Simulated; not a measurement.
# From contact to tunnelling in a linear Ga chain, part 5 of 5

Wanted: the passage from contact to tunnelling in a linear Ga chain.

DFT PBE, plane waves, PAW; relaxation of a chain's period (the session's first sound run).

So far, conductance of the junction (G₀): step 4 (transmission between the leads, stretch of the bond -0.2 Å …) 1.97; step 9 (stretch of the bond 1.8 Å, k-mesh 1×1×4) 0.118; step 11 (stretch of the bond 2.5 Å, k-mesh 1×1×4) 0.0192; step 12 (stretch of the bond 3.3 Å, k-mesh 1×1×4) 0.00244; step 13 (stretch of the bond 4.2 Å, k-mesh 1×1×4) 2.4e-4.

## Step 16: A varied input: kpoints.mp_grid.shift = [0.0, 0.0, 0.5]

This step: DFT PBE, plane waves, PAW; transmission of a junction in a chain; changed: kpoints.mp_grid.shift = [0.0, 0.0, 0.5].

The atoms of the transmission run (1.2 Å) are kept and the input is varied, to see whether the result depends on it.

Input file input.yaml:

```yaml
crystal:
  lattice:
    - [7.5, 0.0, 0.0]
    - [0.0, 7.5, 0.0]
    - [0.0, 0.0, 30.9505527658]
  atoms:
    - { symbol: Ga, position: [0.5, 0.5, 0.0] }
    - { symbol: Ga, position: [0.5, 0.5, 0.073940652] }
    - { symbol: Ga, position: [0.5, 0.5, 0.147881304] }
    - { symbol: Ga, position: [0.5, 0.5, 0.221821957] }
    - { symbol: Ga, position: [0.5, 0.5, 0.295762609] }
    - { symbol: Ga, position: [0.5, 0.5, 0.369703261] }
    - { symbol: Ga, position: [0.5, 0.5, 0.482415434] }
    - { symbol: Ga, position: [0.5, 0.5, 0.556356087] }
    - { symbol: Ga, position: [0.5, 0.5, 0.630296739] }
    - { symbol: Ga, position: [0.5, 0.5, 0.704237391] }
    - { symbol: Ga, position: [0.5, 0.5, 0.778178043] }
    - { symbol: Ga, position: [0.5, 0.5, 0.852118696] }
    - { symbol: Ga, position: [0.5, 0.5, 0.926059348] }
kpoints:
  mp_grid: { grid: [1, 1, 4], shift: [0.0, 0.0, 0.5] }
scf:
  occupations: { method: fermi_dirac, width: 0.05 }
hamiltonian:
  xc: pbe
output:
  transmission:
    e_range: [-2, 2]
    de: 0.035
    kmesh: [1, 1]
    reduced_basis: true
    leads: [[12, 0]]
  dos: { projected: true, e_range: [-4, 3] }
  write_potential: true
  write_density: true
  volumetric_format: npy
```

Run with:

```
$ dft run input.yaml --threads 4 --pin off --max-ram 8192MiB --backend cpu --events-out ev --progress --plain --runs-dir out
```

Numbers of over 12 decimals in the logs are rounded to 6 here.

Log:

```text
[...]
Crystal: 13 atoms, lattice volume = 1740.969 Å³
Basis set: ecut = 420 eV, 34087 PW (Γ)
Bands: 102, of which v1, the nominal top of the filled ones, is band 85 counted from 1 (84 counted from 0)
Symmetry: 16 space group operations
[...]
k-points: 2 of 4
[...]
SCF iter   1: F=—  HF=-49161.079247 eV  |F-HF|=—  |Δ(HF+E_count)|=         —  Δρ=3.06e-3  dr2=2.74e0  ethr=1.77e-3  ⟨swp⟩=6.0  Hψ=699  notcnv=0
[...]
SCF iter  11: F=-49160.939817 eV  HF=-49160.939817 eV  |F-HF|=3.72e-9  |Δ(HF+E_count)|=   2.68e-8  Δρ=5.37e-7  dr2=1.41e-8  ethr=5.92e-11  ⟨swp⟩=4.0  Hψ=562  notcnv=0
SCF 1 converged in 11 iterations: F = -49160.939817 eV  dr2 = 1.41e-8
[...]
transmission: 39 of 234 steps passed
transmission: 78 of 234 steps passed
[...]
transmission: 234 of 234 steps passed
[...]
SCF converged after 11 iterations
Free energy (F): -49160.939817 eV
[...]
Internal energy: -49160.783482 eV  (E = F + TS)
E sigma→0 (E₀):  -49160.861649 eV
Entropy (-TS):   -0.156334 eV (-12.026 meV/atom)
Fermi energy:    -2.092213 eV
[...]
--- Band table (eV) ---
  k-point 0: bands = [... 81 lower, -2.3266, -2.2416, -2.1696, -2.1696, -1.8766, -1.8766, -1.5797, -1.5797, ... 13 higher]
  k-point 1: bands = [... 81 lower, -2.3448, -2.3448, -2.1245, -2.1245, -1.9413, -1.9413, -1.5012, -1.5012, ... 13 higher]
--- Transmission ---
  basis      : 497 plane waves across, 39 finite elements along
  points     : 1, standing for a mesh of 1 x 1
[...]
filled         : 76.8 meV under the level at which it is neutral
    channels       : 2.000000e0 a spin
[...]
junction   : crystal 0 to crystal 0, -1.84 to 26.82 Å
    transmission   : 5.553077e-1 a spin
[...]
conductance    : 7.3758e13 S/m² at 300 K (7.3582e13 on every other energy)
[...]
resistance     : 9.9281e-3 Ω µm² beyond half of each lead's own
```

Wall time 23 s (4 threads of Intel Xeon 6975P-C (Granite Rapids), shared host); peak memory 2.2 GiB; 78 s of CPU time.

This step gave:

| Property | Result |
| --- | --- |
| energy at zero smearing | -49160.8616 eV |
| transmission at the energy nearest the Fermi level, one spin | 0.5553 |
| step of the lead's Hamiltonian | 29.5 meV |
| conductance of the junction | 0.5355 G₀ |

The transmission, one spin by energy, zero at the Fermi level:

```
energy (eV)  transmission, one spin
      -2.00                   0.276
      -1.90                   0.274
      -1.79                   0.267
      -1.69                   0.253
      -1.58                   0.223
      -1.48                   0.157
      -1.37                       0
      -1.23                       0
      -1.12                       0
      -1.02                       0
      -0.92                       0
      -0.81                       0
      -0.70                       0
      -0.60                       0
      -0.49                       0
      -0.39                  0.0156
      -0.28                  0.0582
      -0.18                   0.201
      -0.07                   0.461
      -0.01                   0.555
       0.03                   0.560
       0.07                   0.543
       0.17                   0.452
       0.28                   0.378
       0.38                   0.392
       0.48                   0.440
       0.59                   0.492
       0.69                   0.545
       0.80                   0.596
       0.91                   0.644
       1.01                   0.689
       1.11                   0.732
       1.22                   0.773
       1.36                   0.828
       1.47                   0.871
       1.57                   0.914
       1.68                   0.957
       1.78                    1.00
       1.89                    1.04
       1.99                    1.08
```

It took 23 s against 23 s for the run it varies, and the conductance is 0.535 G₀ against 0.538 G₀.

The two runs compared:

```
                                                    quantity  this run  the run it varies  difference
transmission at the energy nearest the Fermi level, one spin   0.55531            0.55830    -0.00299
                            conductance of the junction (G₀)   0.53547            0.53835    -0.00287
```

## Step 17: A repeat with changed settings

This step: DFT PBE, plane waves, PAW; transmission of a junction in a chain; changed: output.transmission.e_range = [0, 2], output.transmission.de = 0.1, output.transmission.reduced_basis = false.

The atoms of the transmission run (1.2 Å) are kept and the input is varied, to see whether the result depends on it.

Changes to input.yaml since step 16:

```diff
@@ -20,3 +20,3 @@
 kpoints:
-  mp_grid: { grid: [1, 1, 4], shift: [0.0, 0.0, 0.5] }
+  mp_grid: { grid: [1, 1, 4] }
 scf:
@@ -27,6 +27,6 @@
   transmission:
-    e_range: [-2, 2]
-    de: 0.035
+    e_range: [0, 2]
+    de: 0.1
     kmesh: [1, 1]
-    reduced_basis: true
+    reduced_basis: false
     leads: [[12, 0]]
```

Log:

```text
[...]
Crystal: 13 atoms, lattice volume = 1740.969 Å³
Basis set: ecut = 420 eV, 34087 PW (Γ)
Bands: 102, of which v1, the nominal top of the filled ones, is band 85 counted from 1 (84 counted from 0)
Symmetry: 16 space group operations
[...]
k-points: 3 of 4
[...]
SCF iter   1: F=—  HF=-49161.079922 eV  |F-HF|=—  |Δ(HF+E_count)|=         —  Δρ=3.05e-3  dr2=2.75e0  ethr=1.77e-3  ⟨swp⟩=6.0  Hψ=1073  notcnv=0
[...]
SCF iter  11: F=-49160.940466 eV  HF=-49160.940466 eV  |F-HF|=7.93e-9  |Δ(HF+E_count)|=   2.22e-8  Δρ=6.18e-7  dr2=1.76e-8  ethr=5.92e-11  ⟨swp⟩=4.0  Hψ=883  notcnv=0
SCF 1 converged in 11 iterations: F = -49160.940466 eV  dr2 = 1.76e-8
[...]
transmission: 11 of 39 steps passed
transmission: 19 of 39 steps passed
[...]
transmission: 39 of 39 steps passed
[...]
SCF converged after 11 iterations
Free energy (F): -49160.940466 eV
[...]
Internal energy: -49160.783940 eV  (E = F + TS)
E sigma→0 (E₀):  -49160.862203 eV
Entropy (-TS):   -0.156526 eV (-12.040 meV/atom)
Fermi energy:    -2.092379 eV
[...]
--- Band table (eV) ---
  k-point 0: bands = [... 81 lower, -2.3231, -2.1952, -2.1792, -2.1792, -1.8634, -1.8634, -1.5975, -1.5975, ... 13 higher]
  k-point 1: bands = [... 81 lower, -2.3373, -2.3373, -2.1492, -2.1492, -1.9098, -1.9098, -1.5421, -1.5421, ... 13 higher]
  k-point 2: bands = [... 81 lower, -2.3492, -2.3492, -2.1139, -2.1139, -1.9571, -1.9571, -1.4845, -1.4845, ... 13 higher]
--- Transmission ---
  basis      : 497 plane waves across, 39 finite elements along
  points     : 1, standing for a mesh of 1 x 1
[...]
channels       : 2.000000e0 a spin
    conductance    : none, the energies end too early or step too widely for 300 K: set another output.transmission.e_range or a lower de, or, where they end at an eighth of basis.ecutwfc, a higher one
  junction   : crystal 0 to crystal 0, -1.84 to 26.82 Å
    transmission   : 5.604179e-1 a spin
[...]
```

It took 51 s on 4 threads; peak memory 2.9 GiB; 3.2 min of CPU time.

Numbers from this step:

| Item | Value |
| --- | --- |
| energy at zero smearing | -49160.8622 eV |
| transmission at the energy nearest the Fermi level, one spin | 0.5604 |
| step of the lead's Hamiltonian | 29.6 meV |

Transmission, one spin against energy, zero at the Fermi level:

```
energy (eV)  transmission, one spin
      0.000                   0.560
      0.100                   0.518
      0.200                   0.428
      0.300                   0.367
      0.400                   0.402
      0.500                   0.449
      0.600                   0.498
      0.700                   0.548
      0.800                   0.597
      0.900                   0.643
      1.000                   0.686
      1.100                   0.727
      1.200                   0.766
      1.300                   0.806
      1.400                   0.845
      1.500                   0.886
      1.600                   0.927
      1.700                   0.968
      1.800                    1.01
      1.900                    1.05
      2.000                    1.09
```

It took 51 s against 23 s for the run it varies; the program gives no conductance for this window, step and temperature, so that result is lost.

The two runs compared:

```
                                                    quantity  this run  the run it varies  difference
transmission at the energy nearest the Fermi level, one spin   0.56042            0.55830     0.00212
```

## Step 18: What came out

```
conductance, bond stretched by -0.2 Å      : 1.97 G₀
conductance, bond stretched by 0.3 Å       : 1.91 G₀
conductance, bond stretched by 0.7 Å       : 1.46 G₀
conductance, bond stretched by 1.2 Å       : 0.538 G₀
conductance, bond stretched by 1.8 Å       : 0.118 G₀
conductance, bond stretched by 2.5 Å       : 0.0192 G₀
conductance, bond stretched by 3.3 Å       : 0.00244 G₀
conductance, bond stretched by 4.2 Å       : 2.4e-4 G₀
mean slope of −ln G over the 4 widest gaps : 2.58 per Å, one decade in 0.89 Å
```

The conductance falls from 1.97 G₀ to 2.4e-4 G₀ as the bond goes from -0.2 to 4.2 Å of stretch. If the last points tunnel through a flat barrier, the slope of 2.58 per Å, fitted over the 4 widest gaps, answers to an apparent barrier of 6.3 eV; this is no work function, since the chain's confinement and orbital character enter. The other bonds were kept at the relaxed length, so the jump to contact of a real chain is absent. Transport is coherent and elastic here: the atoms are frozen, so scattering by vibrations plays no part. In 7 runs the program finds the step of the lead's Hamiltonian too large, so longer leads may change the transmission. One term of the program's error estimate for a conductance, of a junction or of the perfect wire, reaches 15 % in this session. A cell with an odd number of electrons ran without spin; a level of the scatterer near the Fermi level could split if spin were allowed. The lead's cell of one atom keeps the chain straight and evenly spaced; a zigzag or dimerised form may lie lower.

[Logs are printed without paths, hosts, clocks, repeated set-up lines and the standing remarks that a program may print on its own settings, such as how far it seeks lower states.]

[Hosts, paths, dates, database ids (printed as entryN), source tags and the programs' standing remarks are cut or masked in the printed files.]
